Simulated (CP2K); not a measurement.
# Core excitations of difluoromethane, part 2 of 3

Aim: the absorption lines of gas-phase difluoromethane (C K and F K edges), atom by atom, and how they depend on functional, basis and the core-level correction.

CP2K 2026.2; core excitations of difluoromethane by linear-response TDDFT with core-valence separation.

So far. Step 2 (Geometry): The optimisation converged. Bond lengths (Å): F1–C2 1.380, C2–F3 1.380, C–H 1.099. Step 4 (GW2X correction, C K edge): Against PBEh(45%) in aug-cc-pVTZ, the leading line moves by +6.21 eV, to 293.13 eV.

**6. GW2X correction, F K edge**

Level of this step: core excitations by linear-response TDDFT with core-valence separation, all-electron GAPW, PBEh(45%), GW2X correction of the core level (CP2K).

Changed: GW2X switched on. The orbitals of the earlier run with this functional and basis are copied in, so most of the SCF is skipped.

run.inp

```
&GLOBAL
  PROJECT mol
  RUN_TYPE ENERGY
  PRINT_LEVEL LOW
  PREFERRED_DIAG_LIBRARY SCALAPACK
&END GLOBAL
&FORCE_EVAL
  &DFT
    BASIS_SET_FILE_NAME EMSL_BASIS_SETS
    POTENTIAL_FILE_NAME POTENTIAL
    AUTO_BASIS RI_XAS MEDIUM
    CHARGE 0
    &MGRID
      CUTOFF 300
      REL_CUTOFF 50
      NGRIDS 5
    &END MGRID
    &QS
      METHOD GAPW
    &END QS
    &POISSON
      PERIODIC NONE
      PSOLVER WAVELET
    &END POISSON
    &SCF
      SCF_GUESS RESTART
      EPS_SCF 1.0E-07
      MAX_SCF 60
    &END SCF
    &XC
      &XC_FUNCTIONAL
        &HYB_GGA_XC_PBEH
          _BETA 0.45
        &END HYB_GGA_XC_PBEH
      &END XC_FUNCTIONAL
      &HF
        FRACTION 0.45
        &MEMORY
          MAX_MEMORY 3000
        &END MEMORY
      &END HF
    &END XC
    &XAS_TDP
      &DONOR_STATES
        DEFINE_EXCITED BY_INDEX
        ATOM_LIST 1
        STATE_TYPES 1s
        N_SEARCH 3
        LOCALIZE
      &END DONOR_STATES
      TAMM_DANCOFF T
      N_EXCITED 30
      GRID F 150 200
      &KERNEL
        RI_REGION 3
        &XC_FUNCTIONAL
          &HYB_GGA_XC_PBEH
            _BETA 0.45
          &END HYB_GGA_XC_PBEH
        &END XC_FUNCTIONAL
        &EXACT_EXCHANGE
          FRACTION 0.45
        &END EXACT_EXCHANGE
      &END KERNEL
      &GW2X
      &END GW2X
    &END XAS_TDP
    &LOCALIZE
    &END LOCALIZE
  &END DFT
  &SUBSYS
    &CELL
      ABC 11 11 11
      PERIODIC NONE
    &END CELL
    &TOPOLOGY
      &CENTER_COORDINATES
      &END CENTER_COORDINATES
    &END TOPOLOGY
    &COORD
      F    -1.087561   -0.766770   -0.062993
      C    -0.003536    0.084496    0.007297
      F     1.144407   -0.677105   -0.069690
      H    -0.020691    0.594701    0.980967
      H    -0.032618    0.764678   -0.855582
    &END COORD
    &KIND F
      BASIS_SET aug-cc-pVTZ
      POTENTIAL ALL
    &END KIND
    &KIND C
      BASIS_SET aug-cc-pVTZ
      POTENTIAL ALL
    &END KIND
    &KIND H
      BASIS_SET aug-cc-pVTZ
      POTENTIAL ALL
    &END KIND
  &END SUBSYS
&END FORCE_EVAL
```

Command:

```bash
$ OMP_NUM_THREADS=2 cp2k.psmp -i run.inp -o run.out
```

Numbers of over 12 decimals in the logs are rounded to 6 here.

What it wrote:

```text
 [... SCF ...]
 Total energy:                                              -238.850045
 [...]
  # Start of calculations for donor state of type 1s for atom   1 of kind F
    The following localized MO(s) have been associated with the donor state(s)
    based on the overlap with the components of a minimal STO basis:
                                             Spin   MO index     overlap(sum)
                                                1          2          0.99899
[...]
4                        0.000027
      Final GW2X shift for this donor MO (eV):   4.461184
    Calculations done:
    First singlet XAS excitation energy (eV):                687.506961
    Ionization potentials for XPS (GW2X):                    690.213724
  !===========================================================================!
  !     End of TDDFPT driven X-rays absorption spectroscopy calculations      !
  !===========================================================================!
 ENERGY| Total FORCE_EVAL ( QS ) energy [hartree]           -237.986316
```

Run time: 21 s. Hardware: 2 threads of Arm Neoverse V1, shared host; peak memory 2 GiB; 35 s of CPU time.

The closing ENERGY line (-237.986 Ha) differs from the SCF total energy (-238.850 Ha); it is printed after the GW2X step and isn't used here.

Against PBEh(45%) in aug-cc-pVTZ, the leading line moves by +4.46 eV, to 687.51 eV.

```tsv
atom	GW2X shift (eV)	core ionisation energy (eV)	leading line (eV)	term value (eV)
F1	4.46	690.21	687.51	2.70
```

**7. Another functional, C K edge**

Changed: functional from PBEh(45%) to PBEh(60%).

run.inp

```
&GLOBAL
  PROJECT mol
  RUN_TYPE ENERGY
  PRINT_LEVEL LOW
  PREFERRED_DIAG_LIBRARY SCALAPACK
&END GLOBAL
&FORCE_EVAL
  &DFT
    BASIS_SET_FILE_NAME EMSL_BASIS_SETS
    POTENTIAL_FILE_NAME POTENTIAL
    AUTO_BASIS RI_XAS MEDIUM
    CHARGE 0
    &MGRID
      CUTOFF 300
      REL_CUTOFF 50
      NGRIDS 5
    &END MGRID
    &QS
      METHOD GAPW
    &END QS
    &POISSON
      PERIODIC NONE
      PSOLVER WAVELET
    &END POISSON
    &SCF
      SCF_GUESS ATOMIC
      EPS_SCF 1.0E-07
      MAX_SCF 60
    &END SCF
    &XC
      &XC_FUNCTIONAL
        &HYB_GGA_XC_PBEH
          _BETA 0.60
        &END HYB_GGA_XC_PBEH
      &END XC_FUNCTIONAL
      &HF
        FRACTION 0.6
        &MEMORY
          MAX_MEMORY 3000
        &END MEMORY
      &END HF
    &END XC
    &XAS_TDP
      &DONOR_STATES
        DEFINE_EXCITED BY_INDEX
        ATOM_LIST 2
        STATE_TYPES 1s
        N_SEARCH 3
        LOCALIZE
      &END DONOR_STATES
      TAMM_DANCOFF T
      N_EXCITED 30
      GRID C 150 200
      &KERNEL
        RI_REGION 3
        &XC_FUNCTIONAL
          &HYB_GGA_XC_PBEH
            _BETA 0.60
          &END HYB_GGA_XC_PBEH
        &END XC_FUNCTIONAL
        &EXACT_EXCHANGE
          FRACTION 0.6
        &END EXACT_EXCHANGE
      &END KERNEL
    &END XAS_TDP
    &LOCALIZE
    &END LOCALIZE
  &END DFT
  &SUBSYS
    &CELL
      ABC 11 11 11
      PERIODIC NONE
    &END CELL
    &TOPOLOGY
      &CENTER_COORDINATES
      &END CENTER_COORDINATES
    &END TOPOLOGY
    &COORD
      F    -1.087561   -0.766770   -0.062993
      C    -0.003536    0.084496    0.007297
      F     1.144407   -0.677105   -0.069690
      H    -0.020691    0.594701    0.980967
      H    -0.032618    0.764678   -0.855582
    &END COORD
    &KIND F
      BASIS_SET aug-cc-pVTZ
      POTENTIAL ALL
    &END KIND
    &KIND C
      BASIS_SET aug-cc-pVTZ
      POTENTIAL ALL
    &END KIND
    &KIND H
      BASIS_SET aug-cc-pVTZ
      POTENTIAL ALL
    &END KIND
  &END SUBSYS
&END FORCE_EVAL
```

What it wrote:

```text
 [... SCF ...]
 Total energy:                                              -238.856060
 [...]
  # Start of calculations for donor state of type 1s for atom   2 of kind C
    The following localized MO(s) have been associated with the donor state(s)
    based on the overlap with the components of a minimal STO basis:
                                             Spin   MO index     overlap(sum)
                                                1          3          1.00251
    The next best overlap for spin 1 is 0.00000 for MO with index    1
    Mulliken population analysis retricted to the associated MO(s) yields:
                                                  Spin  MO index     charge
                                                     1         3      1.003
    Calculations done:
    First singlet XAS excitation energy (eV):                290.682802
  !===========================================================================!
  !     End of TDDFPT driven X-rays absorption spectroscopy calculations      !
  !===========================================================================!
 ENERGY| Total FORCE_EVAL ( QS ) energy [hartree]           -238.856060
```

Wall time 44 s (2 threads); peak memory 1.9 GiB; 78 s of CPU time.

Against PBEh(45%) in aug-cc-pVTZ, the leading line moves by +3.76 eV, to 290.68 eV; the strength of C2's goes from 0.0664 to 0.0849. The next line of C2 over the strength cut lies 0.69 eV higher, against 0.41.

**8. Another functional, F K edge**

Changed: functional from PBEh(45%) to PBEh(60%). The orbitals of the earlier run with this functional and basis are copied in, so most of the SCF is skipped.

run.inp

```
&GLOBAL
  PROJECT mol
  RUN_TYPE ENERGY
  PRINT_LEVEL LOW
  PREFERRED_DIAG_LIBRARY SCALAPACK
&END GLOBAL
&FORCE_EVAL
  &DFT
    BASIS_SET_FILE_NAME EMSL_BASIS_SETS
    POTENTIAL_FILE_NAME POTENTIAL
    AUTO_BASIS RI_XAS MEDIUM
    CHARGE 0
    &MGRID
      CUTOFF 300
      REL_CUTOFF 50
      NGRIDS 5
    &END MGRID
    &QS
      METHOD GAPW
    &END QS
    &POISSON
      PERIODIC NONE
      PSOLVER WAVELET
    &END POISSON
    &SCF
      SCF_GUESS RESTART
      EPS_SCF 1.0E-07
      MAX_SCF 60
    &END SCF
    &XC
      &XC_FUNCTIONAL
        &HYB_GGA_XC_PBEH
          _BETA 0.60
        &END HYB_GGA_XC_PBEH
      &END XC_FUNCTIONAL
      &HF
        FRACTION 0.6
        &MEMORY
          MAX_MEMORY 3000
        &END MEMORY
      &END HF
    &END XC
    &XAS_TDP
      &DONOR_STATES
        DEFINE_EXCITED BY_INDEX
        ATOM_LIST 1
        STATE_TYPES 1s
        N_SEARCH 3
        LOCALIZE
      &END DONOR_STATES
      TAMM_DANCOFF T
      N_EXCITED 30
      GRID F 150 200
      &KERNEL
        RI_REGION 3
        &XC_FUNCTIONAL
          &HYB_GGA_XC_PBEH
            _BETA 0.60
          &END HYB_GGA_XC_PBEH
        &END XC_FUNCTIONAL
        &EXACT_EXCHANGE
          FRACTION 0.6
        &END EXACT_EXCHANGE
      &END KERNEL
    &END XAS_TDP
    &LOCALIZE
    &END LOCALIZE
  &END DFT
  &SUBSYS
    &CELL
      ABC 11 11 11
      PERIODIC NONE
    &END CELL
    &TOPOLOGY
      &CENTER_COORDINATES
      &END CENTER_COORDINATES
    &END TOPOLOGY
    &COORD
      F    -1.087561   -0.766770   -0.062993
      C    -0.003536    0.084496    0.007297
      F     1.144407   -0.677105   -0.069690
      H    -0.020691    0.594701    0.980967
      H    -0.032618    0.764678   -0.855582
    &END COORD
    &KIND F
      BASIS_SET aug-cc-pVTZ
      POTENTIAL ALL
    &END KIND
    &KIND C
      BASIS_SET aug-cc-pVTZ
      POTENTIAL ALL
    &END KIND
    &KIND H
      BASIS_SET aug-cc-pVTZ
      POTENTIAL ALL
    &END KIND
  &END SUBSYS
&END FORCE_EVAL
```

What it wrote:

```text
 [... SCF ...]
 Total energy:                                              -238.856060
 [...]
  # Start of calculations for donor state of type 1s for atom   1 of kind F
    The following localized MO(s) have been associated with the donor state(s)
    based on the overlap with the components of a minimal STO basis:
                                             Spin   MO index     overlap(sum)
                                                1          2          0.99915
    The next best overlap for spin 1 is 0.00000 for MO with index    1
    Mulliken population analysis retricted to the associated MO(s) yields:
                                                  Spin  MO index     charge
                                                     1         2      1.000
    Calculations done:
    First singlet XAS excitation energy (eV):                689.662733
  !===========================================================================!
  !     End of TDDFPT driven X-rays absorption spectroscopy calculations      !
  !===========================================================================!
 ENERGY| Total FORCE_EVAL ( QS ) energy [hartree]           -238.856060
```

It took 19 s on 2 threads; peak memory 1.8 GiB.

Against PBEh(45%) in aug-cc-pVTZ, the leading line moves by +6.61 eV, to 689.66 eV; the strength of F1's goes from 0.0300 to 0.0425. The next line of F1 over the strength cut lies 2.06 eV higher, against 0.88.

**9. Another functional, C K edge**

Changed: functional from PBEh(45%) to PBE0.

run.inp

```
&GLOBAL
  PROJECT mol
  RUN_TYPE ENERGY
  PRINT_LEVEL LOW
  PREFERRED_DIAG_LIBRARY SCALAPACK
&END GLOBAL
&FORCE_EVAL
  &DFT
    BASIS_SET_FILE_NAME EMSL_BASIS_SETS
    POTENTIAL_FILE_NAME POTENTIAL
    AUTO_BASIS RI_XAS MEDIUM
    CHARGE 0
    &MGRID
      CUTOFF 300
      REL_CUTOFF 50
      NGRIDS 5
    &END MGRID
    &QS
      METHOD GAPW
    &END QS
    &POISSON
      PERIODIC NONE
      PSOLVER WAVELET
    &END POISSON
    &SCF
      SCF_GUESS ATOMIC
      EPS_SCF 1.0E-07
      MAX_SCF 60
    &END SCF
    &XC
      &XC_FUNCTIONAL
        &HYB_GGA_XC_PBEH
        &END HYB_GGA_XC_PBEH
      &END XC_FUNCTIONAL
      &HF
        FRACTION 0.25
        &MEMORY
          MAX_MEMORY 3000
        &END MEMORY
      &END HF
    &END XC
    &XAS_TDP
      &DONOR_STATES
        DEFINE_EXCITED BY_INDEX
        ATOM_LIST 2
        STATE_TYPES 1s
        N_SEARCH 3
        LOCALIZE
      &END DONOR_STATES
      TAMM_DANCOFF T
      N_EXCITED 30
      GRID C 150 200
      &KERNEL
        RI_REGION 3
        &XC_FUNCTIONAL
          &HYB_GGA_XC_PBEH
          &END HYB_GGA_XC_PBEH
        &END XC_FUNCTIONAL
        &EXACT_EXCHANGE
          FRACTION 0.25
        &END EXACT_EXCHANGE
      &END KERNEL
    &END XAS_TDP
    &LOCALIZE
    &END LOCALIZE
  &END DFT
  &SUBSYS
    &CELL
      ABC 11 11 11
      PERIODIC NONE
    &END CELL
    &TOPOLOGY
      &CENTER_COORDINATES
      &END CENTER_COORDINATES
    &END TOPOLOGY
    &COORD
      F    -1.087561   -0.766770   -0.062993
      C    -0.003536    0.084496    0.007297
      F     1.144407   -0.677105   -0.069690
      H    -0.020691    0.594701    0.980967
      H    -0.032618    0.764678   -0.855582
    &END COORD
    &KIND F
      BASIS_SET aug-cc-pVTZ
      POTENTIAL ALL
    &END KIND
    &KIND C
      BASIS_SET aug-cc-pVTZ
      POTENTIAL ALL
    &END KIND
    &KIND H
      BASIS_SET aug-cc-pVTZ
      POTENTIAL ALL
    &END KIND
  &END SUBSYS
&END FORCE_EVAL
```

What it wrote:

```text
 [... SCF ...]
 Total energy:                                              -238.845146
 [...]
  # Start of calculations for donor state of type 1s for atom   2 of kind C
    The following localized MO(s) have been associated with the donor state(s)
    based on the overlap with the components of a minimal STO basis:
                                             Spin   MO index     overlap(sum)
                                                1          3          1.00449
    The next best overlap for spin 1 is 0.00000 for MO with index    1
    Mulliken population analysis retricted to the associated MO(s) yields:
                                                  Spin  MO index     charge
                                                     1         3      1.006
    Calculations done:
    First singlet XAS excitation energy (eV):                281.303641
  !===========================================================================!
  !     End of TDDFPT driven X-rays absorption spectroscopy calculations      !
  !===========================================================================!
 ENERGY| Total FORCE_EVAL ( QS ) energy [hartree]           -238.845146
```

The job ended after 42 s (2 threads; peak memory 1.9 GiB).

Against PBEh(45%) in aug-cc-pVTZ, the leading line moves by -5.62 eV, to 281.30 eV; the strength of C2's goes from 0.0664 to 0.0178, so the two may not be the same state. The next line of C2 over the strength cut lies 0.15 eV higher, against 0.41.

(Continued in part 3 of 3.)

[Banner, clock and machine lines of the logs are left out without a mark of their own.]

[Logs are printed without paths, hosts, clocks, repeated set-up lines and the standing remarks that a program may print on its own settings, such as how far it seeks lower states.]

[Hosts, paths, dates, database ids (printed as entryN), source tags and the programs' standing remarks are cut or masked in the printed files.]
